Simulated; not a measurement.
## Barriers and T(E) in SiC/AlN/NbC

Is SiC/AlN/NbC a contact for electrons or for holes? The semiconductor is SiC zinc blende(111), undoped, with its far face capped by hydrogen, and the metal is NbC rock salt(111), with AlN wurtzite(0001) between them (whole bilayers). After relaxation the nearest pair at the metal is Nb–Al at 2.98 Å, at a slant. The common net has a side of 3.114 Å, which strains the semiconductor by +0.5 %, the layer between by -0.5 % and the metal by -2.1 %, against typed lattice constants near PBE's. The first steps treat the bulk crystals alone.

Program: an electronic-structure code. Level of theory: PBE DFT, plane waves, PAW files, in the first sound run; inputs show where later runs differ. Results are calculated unless marked as measured.

Report form: the programs' logs are mostly left out.

### Step 1. Set-up

The structure is trigonal, space group R3m (No. 160). Conventional cell: a = 3.114 Å, b = 3.114 Å, c = 7.557 Å, α = 90.00°, β = 90.00°, γ = 120.00°. Nearest to Si lie 4 C at 1.89 to 1.90 Å. Nearest to C lie 4 Si at 1.89 to 1.90 Å. Farther neighbours are not listed.

### Step 2. Layer spacing of the electrode, electrode SiC zinc blende(111)

The electrode is held to the junction's net and relaxed along the normal; its spacing is used for the ideal lead layers.

Input file input.yaml:

```yaml
crystal:
  lattice:
    - [3.114, 0.0, 0.0]
    - [-1.557, 2.6968031074, 0.0]
    - [0.0, 0.0, 7.5574525718]
  atoms:
    - { symbol: Si, position: [0.0, 0.0, 0.0] }
    - { symbol: C, position: [0.0, 0.0, 0.25] }
    - { symbol: Si, position: [0.3333333333, 0.6666666667, 0.3333333333] }
    - { symbol: C, position: [0.3333333333, 0.6666666667, 0.5833333333] }
    - { symbol: Si, position: [0.6666666667, 0.3333333333, 0.6666666667] }
    - { symbol: C, position: [0.6666666667, 0.3333333333, 0.9166666667] }
kpoints:
  mp_grid: { grid: [12, 12, 4] }
scf:
  occupations: { method: fermi_dirac, width: 0.1 }
  max_iter: 150
hamiltonian:
  xc: pbe
relax:
  f_tol: 0.01
  max_steps: 40
  cell: { fix: [a, b, angles] }
```

Command:

```
$ dft run input.yaml --threads 4 --pin off --max-ram 10240MiB --backend cpu --events-out ev --progress --plain --runs-dir out
```

Elapsed: 7.8 s, on 4 threads of Arm Neoverse V2, shared host; peak memory 0.42 GiB.

Step by step:

```csv
step,energy less that of the first step (eV),largest force component (eV/Å),pressure (GPa),volume (Å³)
1,0.0000,0.0811,-1.49,63.47
2,-0.0006,0.0657,-1.88,63.58
3,-0.0009,0.0214,-2.08,63.64
4,-0.0010,0.0016,-2.07,63.64
5*,-0.0013,0.0016,-2.06,63.64
```

Relaxation steps marked * repeat the geometry before them on a plane-wave basis chosen anew for their cell, so energy and pressure can jump there.

The run keeps the 18 symmetry operations that it works with, so distortions that break them were not tested.

```csv
"conventional cell, symmetrised",before,after,change
a (Å),3.114,3.114,+0.0 %
b (Å),3.114,3.114,+0.0 %
c (Å),7.557,7.578,+0.3 %
volume (Å³/atom),10.58,10.61,+0.3 %
```

The relaxed structure:

```xyz
6
Lattice="3.1140 0.0000 0.0000 -1.5570 2.6968 0.0000 0.0000 0.0000 7.5778" Properties=species:S:1:pos:R:3 pbc="T T T"
Si    0.0000    0.0000   -0.0015
C     0.0000    0.0000    1.8959
Si    0.0000    1.7979    2.5245
C     0.0000    1.7979    4.4219
Si    1.5570    0.8989    5.0504
C     1.5570    0.8989    6.9478
```

This step gave:

| Quantity | Value |
| --- | --- |
| free energy | -2661.4740 eV |
| Fermi energy | 9.954 eV |
| pressure | -2.064 GPa |

The relaxation ends with a largest force component of 0.0016 eV/Å.

### Step 3. Layer spacing of the electrode, electrode NbC rock salt(111)

System of this step: NbC. Symmetry: R-3m, No. 166, trigonal system. Conventional cell: a = 3.114 Å, b = 3.114 Å, c = 7.911 Å, α = 90.00°, β = 90.00°, γ = 120.00°. Nearest to Nb lie 6 C at 2.23 Å. C has 6 Nb at 2.23 Å nearest. Farther neighbours are not listed.

input.yaml, the sections that differ from step 2:

```yaml
crystal:
  lattice:
    - [3.114, 0.0, 0.0]
    - [-1.557, 2.6968031074, 0.0]
    - [0.0, 0.0, 7.9107909366]
  atoms:
    - { symbol: Nb, position: [0.0, 0.0, 0.0] }
    - { symbol: C, position: [0.3333333333, 0.6666666667, 0.1666666667] }
    - { symbol: Nb, position: [0.6666666667, 0.3333333333, 0.3333333333] }
    - { symbol: C, position: [0.0, 0.0, 0.5] }
    - { symbol: Nb, position: [0.3333333333, 0.6666666667, 0.6666666667] }
    - { symbol: C, position: [0.6666666667, 0.3333333333, 0.8333333333] }
# kpoints, scf, hamiltonian, relax: as in step 2
```

Run time: 5.2 s. Hardware: 4 threads; peak memory 0.43 GiB; 19 s of CPU time.

The steps of the relaxation:

```csv
step,energy less that of the first step (eV),largest force component (eV/Å),pressure (GPa),volume (Å³)
1,0.0000,0.0000,5.89,66.43
2,-0.0016,0.0000,9.12,65.78
3,-0.0036,0.0000,7.56,66.09
4*,-0.0032,0.0000,7.56,66.09
```

Relaxation steps marked * repeat the geometry before them on a plane-wave basis chosen anew for their cell, so energy and pressure can jump there.

Forces are held to the 36 operations that the run works with; a distortion that breaks them can't arise in this run.

```csv
"conventional cell, symmetrised",before,after,change
a (Å),3.114,3.114,+0.0 %
b (Å),3.114,3.114,+0.0 %
c (Å),7.911,7.870,-0.5 %
volume (Å³/atom),11.07,11.02,-0.5 %
```

The relaxed structure:

```xyz
6
Lattice="3.1140 0.0000 0.0000 -1.5570 2.6968 0.0000 0.0000 0.0000 7.8702" Properties=species:S:1:pos:R:3 pbc="T T T"
Nb    0.0000    0.0000    0.0000
C     0.0000    1.7979    1.3117
Nb    1.5570    0.8989    2.6234
C     0.0000    0.0000    3.9351
Nb    0.0000    1.7979    5.2468
C     1.5570    0.8989    6.5585
```

Numbers from this step:

* free energy: -14412.8970 eV
* Fermi energy: 19.08 eV
* pressure: 7.555 GPa

### Step 4. Relaxing the interfaces

System of this step: SiC/AlN/NbC. The cell holds 20 atoms: 5 C, 3 Si, 4 N, 4 Al, 3 Nb and 1 H. Its edges and angles: a = 3.114 Å, b = 3.114 Å, c = 39.239 Å, α = 90.0°, β = 90.0°, γ = 120.0°. Vacuum lies along c.

The bonds at the contact set its dipole, and with it the barrier heights, so the interface is relaxed first in a short slab. The dipole correction removes the field between the unlike outer faces.

Input file input.yaml:

```yaml
crystal:
  lattice:
    - [3.114, 0.0, 0.0]
    - [-1.557, 2.6968031074, 0.0]
    - [0.0, 0.0, 39.2388230557]
  atoms:
    - { symbol: C, position: [0.0, 0.0, 0.2038797134] }
    - { symbol: Si, position: [0.33333333, 0.66666667, 0.2199298308] }
    - { symbol: C, position: [0.33333333, 0.66666667, 0.2680801828] }
    - { symbol: Si, position: [0.66666667, 0.33333333, 0.2841303001] }
    - { symbol: C, position: [0.66666667, 0.33333333, 0.3322806522] }
    - { symbol: Si, position: [0.0, 0.0, 0.3483307695] }
    - { symbol: "N", position: [0.0, 0.0, 0.3959876525] }
    - { symbol: Al, position: [0.33333333, 0.66666667, 0.4111379445] }
    - { symbol: "N", position: [0.33333333, 0.66666667, 0.460183805] }
    - { symbol: Al, position: [0.0, 0.0, 0.475334097] }
    - { symbol: "N", position: [0.0, 0.0, 0.5243799575] }
    - { symbol: Al, position: [0.33333333, 0.66666667, 0.5395302495] }
    - { symbol: "N", position: [0.33333333, 0.66666667, 0.5885761101] }
    - { symbol: Al, position: [0.0, 0.0, 0.6037264021] }
    - { symbol: Nb, position: [0.33333333, 0.66666667, 0.6617161375] }
    - { symbol: C, position: [0.66666667, 0.33333333, 0.6953171747] }
    - { symbol: Nb, position: [0.0, 0.0, 0.728918212] }
    - { symbol: C, position: [0.33333333, 0.66666667, 0.7625192493] }
    - { symbol: Nb, position: [0.66666667, 0.33333333, 0.7961202866] }
    - { symbol: H, position: [0.0, 0.0, 0.1758462528] }
kpoints:
  mp_grid: { grid: [8, 8, 1] }
scf:
  occupations: { method: fermi_dirac, width: 0.1 }
  max_iter: 150
hamiltonian:
  xc: pbe
efield:
  axis: 3
  dipole_correction: true
relax:
  f_tol: 0.04
  max_steps: 60
output:
  forces: true
```

It took 36 s on 4 threads; peak memory 0.9 GiB.

The steps of the relaxation:

```csv
step,energy less that of the first step (eV),largest force component (eV/Å)
1,0.0000,1.6754
2,-0.2293,0.7037
3,-0.3227,0.4029
4,-0.3404,0.3544
5,-0.3437,0.1048
6,-0.3442,0.0212
```

The run keeps the 6 symmetry operations that it works with, so distortions that break them were not tested.

The atoms that moved most (Å):

```csv
atom,dx,dy,dz,length
Nb15,0.000,0.000,0.147,0.147
C18,0.000,0.000,0.108,0.108
N7,0.000,0.000,-0.098,0.098
N9,0.000,0.000,-0.084,0.084
Nb17,0.000,0.000,0.077,0.077
N11,0.000,0.000,-0.066,0.066
Nb19,0.000,0.000,-0.059,0.059
C16,0.000,0.000,0.057,0.057
```

Numbers from this step:

- free energy: -20533.8616 eV
- Fermi energy: 7.285 eV

The largest force component on a free atom ends at 0.021 eV/Å. At one or more of this run's solves the program warned of density in the dipole ramp over its bound, where dipole, forces and levels can be off.

### Step 5. T(E) from the semiconductor into the metal, atomic planes in the barrier 4, gap between the electrodes 7.42 Å

This step: PBE DFT, plane waves, PAW files; ballistic transmission by layer matching between semi-infinite leads.

System of this step: SiC/AlN/NbC. The cell holds 32 atoms: 13 C, 7 Si, 2 N, 2 Al, 7 Nb and 1 H. Cell: a = 3.114 Å, b = 3.114 Å, c = 53.950 Å, α = 90.0°, β = 90.0°, γ = 120.0°. Regions: left electrode, 14 atoms (7 C and 7 Si); barrier, 4 atoms (2 N and 2 Al); right electrode, 13 atoms (7 Nb and 6 C). Vacuum lies along c.

The semiconductor is one lead and the metal the other. The lead's open channels mark its band edges against the Fermi level.

Input file input.yaml:

```yaml
crystal:
  lattice:
    - [3.114, 0.0, 0.0]
    - [-1.557, 2.6968031074, 0.0]
    - [0.0, 0.0, 53.9499600916]
  atoms:
    - { symbol: C, position: [0.66666667, 0.33333333, 0.1501391287] }
    - { symbol: Si, position: [0.0, 0.0, 0.1617902084] }
    - { symbol: C, position: [0.0, 0.0, 0.1969592589] }
    - { symbol: Si, position: [0.33333333, 0.66666667, 0.2086103386] }
    - { symbol: C, position: [0.33333333, 0.66666667, 0.2437793891] }
    - { symbol: Si, position: [0.66666667, 0.33333333, 0.2554304688] }
    - { symbol: C, position: [0.66666667, 0.33333333, 0.2905995193] }
    - { symbol: Si, position: [0.0, 0.0, 0.302250599] }
    - { symbol: C, position: [0.0, 0.0, 0.3374196495] }
    - { symbol: Si, position: [0.33333333, 0.66666667, 0.3490707292] }
    - { symbol: C, position: [0.33333333, 0.66666667, 0.3842397797] }
    - { symbol: Si, position: [0.66666667, 0.33333333, 0.3958908594] }
    - { symbol: C, position: [0.66666667, 0.33333333, 0.4313933467] }
    - { symbol: Si, position: [0.0, 0.0, 0.4420238568] }
    - { symbol: "N", position: [0.0, 0.0, 0.475780914] }
    - { symbol: Al, position: [0.33333333, 0.66666667, 0.4879488988] }
    - { symbol: "N", position: [0.33333333, 0.66666667, 0.5227260976] }
    - { symbol: Al, position: [0.0, 0.0, 0.5354882817] }
    - { symbol: Nb, position: [0.33333333, 0.66666667, 0.5795416543] }
    - { symbol: C, position: [0.66666667, 0.33333333, 0.6023036391] }
    - { symbol: Nb, position: [0.0, 0.0, 0.6271174877] }
    - { symbol: C, position: [0.33333333, 0.66666667, 0.6514307525] }
    - { symbol: Nb, position: [0.66666667, 0.33333333, 0.6757440173] }
    - { symbol: C, position: [0.0, 0.0, 0.7000572821] }
    - { symbol: Nb, position: [0.33333333, 0.66666667, 0.7243705469] }
    - { symbol: C, position: [0.66666667, 0.33333333, 0.7486838117] }
    - { symbol: Nb, position: [0.0, 0.0, 0.7729970765] }
    - { symbol: C, position: [0.33333333, 0.66666667, 0.7973103413] }
    - { symbol: Nb, position: [0.66666667, 0.33333333, 0.8216236061] }
    - { symbol: C, position: [0.0, 0.0, 0.8459368709] }
    - { symbol: Nb, position: [0.33333333, 0.66666667, 0.8702501357] }
    - { symbol: H, position: [0.66666667, 0.33333333, 0.1297498643] }
kpoints:
  mp_grid: { grid: [12, 12, 1] }
scf:
  occupations: { method: fermi_dirac, width: 0.1 }
  max_iter: 150
hamiltonian:
  xc: pbe
efield:
  axis: 3
  dipole_correction: true
output:
  transmission:
    kmesh: [18, 18]
    e_range: [-2.5, 2.5]
    de: 0.05
    leads: [[5, 7], [24, 26]]
  dos: { projected: true, e_range: [-6, 5], de: 0.05 }
  write_potential: true
  write_density: true
  volumetric_format: npy
  elf: true
```

Elapsed: 3.3 min, on 4 threads; peak memory 2.2 GiB; 13 min of CPU time.

Numbers from this step:

```
free energy                                         : -41451.1787 eV
Fermi energy                                        : 9.976 eV
level to which the leads are filled                 : 0 eV from the Fermi level
transmission at the Fermi level (a spin, zone mean) : 1.97e-5
channels of the lower lead                          : 0.02778
channels of the upper lead                          : 1.130
potential step in the lower lead                    : 126.8 meV
potential step in the upper lead                    : 12.7 meV
```

One spin. The transmission, zone mean by energy, zero at the Fermi level:

```csv
energy (eV),"transmission, zone mean"
-2.50,0.00426
-2.35,0.00445
-2.25,0.00404
-2.10,0.00633
-1.95,0.00678
-1.80,0.00583
-1.70,0.00313
-1.55,0.00142
-1.40,0
-1.30,0
-1.15,0
-1.00,0
-0.90,0
-0.75,0
-0.60,0
-0.45,0
-0.35,0
-0.20,0
-0.05,1.7e-6
0.00,2.0e-5
0.05,2.5e-5
0.20,5.0e-5
0.35,4.2e-4
0.45,8.3e-4
0.60,0.00286
0.75,0.0340
0.80,0.0748
0.90,0.0277
1.00,0.0198
1.15,0.0148
1.30,0.0230
1.40,0.0208
1.55,0.0310
1.70,0.0487
1.80,0.0564
1.95,0.0903
2.10,0.111
2.25,0.102
2.35,0.111
2.50,0.0767
```

One spin. The open channels, zone mean by energy, zero at the Fermi level:

```csv
energy (eV),lower lead,upper lead
-2.50,0.972,0.704
-2.35,0.75,0.537
-2.25,0.657,0.426
-2.10,0.472,0.444
-1.95,0.398,0.315
-1.80,0.287,0.352
-1.70,0.157,0.333
-1.55,0.0401,0.404
-1.40,0,0.543
-1.30,0,0.562
-1.15,0,0.676
-1.00,0,0.787
-0.90,0,0.880
-0.75,0,0.917
-0.60,0,0.892
-0.45,0,1.08
-0.35,0,1.08
-0.20,0,1.15
-0.05,0.00926,1.17
0.00,0.0278,1.13
0.05,0.0278,1.17
0.20,0.0648,1.31
0.35,0.120,1.37
0.45,0.120,1.40
0.60,0.176,1.38
0.75,0.213,1.47
0.90,0.231,1.60
1.00,0.306,1.75
1.15,0.306,1.71
1.30,0.343,1.71
1.40,0.398,1.64
1.55,0.472,1.71
1.70,0.528,1.84
1.80,0.565,1.97
1.95,0.602,2.27
2.10,0.639,2.06
2.25,0.75,1.93
2.35,0.806,1.72
2.50,0.898,1.56
```

Transmission over k1 and k2. At 0.0000 eV from the Fermi level.

Ten even steps from '_' (0.00 × 1e-4) to '@' (9.74 × 1e-4):
```
__@@______________@@________________
____________________________________
____________________________________
____________________________________
____________________________________
____________________________________
____________________________________
____________________________________
..@@______________________________@@
____________________________________
____________________________________
____________________________________
____________________________________
____________________________________
____________________________________
____________________________________
__________________@@______________@@
..________________..________________
```
Columns: k1 (b1) from -0.5 to 0.444; rows upwards: k2 (b2) from -0.5 to 0.444.

Projected DOS an atom over height of the atomic layer and energy from the Fermi level. Layers: H C Si C Si C Si C Si C Si C Si C Si N Al N Al Nb C Nb C Nb C Nb C Nb C Nb C Nb; projections on atoms miss part of the total, and the computed bands can run out at the top of the range; a column is the mean of 2 neighbouring layers, the last of those left over.

Ten even steps from '_' (0.00 states/eV) to '@' (1.69 states/eV), each cell a mean:
```
__________________::..________..
__..............__--............
..::........::....::::::....::::
__..::::::..::::::::++%%%%%%**++
________..........--++==--==++==
____..__..........==++++++++**++
______________..__--==========##
__________________----::------==
__________________==::------::--
__________________::..::::::..--
__________________::..::..::..**
__________________............++
__________________..____......--
..________________--............
..........______..**..__________
::------::::__________..........
::----::----::__......::::::::--
..--::--------..--::==------==++
..--------::--::----@@@@@@@@@@**
..::----------==--::####******==
::::::::::::::====..--::::::--::
::..::::::::::==--..::::::::::..
```
Columns: height of the atomic layer (Å) from 7.55 to 46.3 (not evenly spaced); rows upwards: energy from the Fermi level (eV) from -6 to 5.

Valence density in the ca plane at fractional y = 0.667, with atoms of Si and C and Al and N and Nb within 0.2 Å of it. It is the smooth field of the valence electrons, not physical close to the nuclei.

Ten steps, logarithmic in the rise over the least value, from '0' (0.1 e/Å³) to '9' (4.9 e/Å³), each cell a mean:
```
43344442112343333455533345431112322222233344
43344442112343333456543345431012222222233345
32234543233454322344432234432234443222345544
21134443455665321223221123212457764223588864
00123313567776410011100111002578985323799985
00123213567776410001100111002578985323799985
11134443456765311122211123212457764323589874
32234543334554322344432234432234543222356544
```
Columns run along c (16.0 Å, from fractional 0.31 to 0.61 of the cell), rows up along a (3.1 Å). Atoms in or near the plane, at fractional coordinates: Si at (0.35, 0.33), C at (0.38, 0.33), Al at (0.49, 0.33), N at (0.52, 0.33), Nb at (0.58, 0.33).

ELF in the ca plane at fractional y = 0.667, with atoms of Si and C and Al and N and Nb within 0.2 Å of it. It is the smooth field of the valence electrons, not physical close to the nuclei.

Ten even steps from '0' (0.02) to '9' (0.86), each cell a mean:
```
96236886201233236653224774233223213324775223
96236886201222136753235774233213213324775323
84225785224687534422322464222256522224652232
32113431168999732126885233113688863113324787
10001000189737841158568312126862686311127748
00001000189627841158458312126862586311127747
31113420168999731137885223113788873112324887
74225774225788533322432454222357631113642332
```
Columns run along c (16.0 Å, from fractional 0.44 to 0.74 of the cell), rows up along a (3.1 Å). Atoms in or near the plane, at fractional coordinates: Al at (0.49, 0.33), N at (0.52, 0.33), Nb at (0.58, 0.33), C at (0.65, 0.33), Nb at (0.72, 0.33).

Electrostatic potential energy in the ca plane at fractional y = 0.667, with atoms of Si and C and Al and N and Nb within 0.2 Å of it. With pseudopotentials it is smooth inside the atoms' cores, unlike the true potential.

Ten even steps from '0' (-54 eV) to '9' (11 eV), each cell a mean:
```
99988889999999999988899999999987668999866789
99988789999999999988899999999987668999866789
99998899999888999998999987789998888999887899
99999999997777897689999741258999999767999999
99999999986887772038998500027999998302899999
99999999986887772038998500017999998202899999
99999999987777896579999731148999999757999999
99999899999888999999999976789998888999888899
```
Columns run along c (16.0 Å, from fractional 0.41 to 0.71 of the cell; values clipped at the 3rd and 97th percentile), rows up along a (3.1 Å). Atoms in or near the plane, at fractional coordinates: Al at (0.49, 0.33), N at (0.52, 0.33), Nb at (0.58, 0.33), C at (0.65, 0.33).

The semiconductor's channels close between -1.55 and -0.15 eV. In the worse lead the potential repeats within 127 meV, which the program flags as too much for a lead, so a field runs through the lead, as a polar stacking gives, or the lead is short. At one or more of this run's solves the program warned of density in the dipole ramp over its bound, where dipole, forces and levels can be off.

(Part 1 of 3 ends here.)

[Logs are printed without paths, hosts, clocks, repeated set-up lines and the standing remarks that a program may print on its own settings, such as how far it seeks lower states.]

[Hosts, paths, dates, database ids (printed as entryN), source tags and the programs' standing remarks are cut or masked in the printed files.]
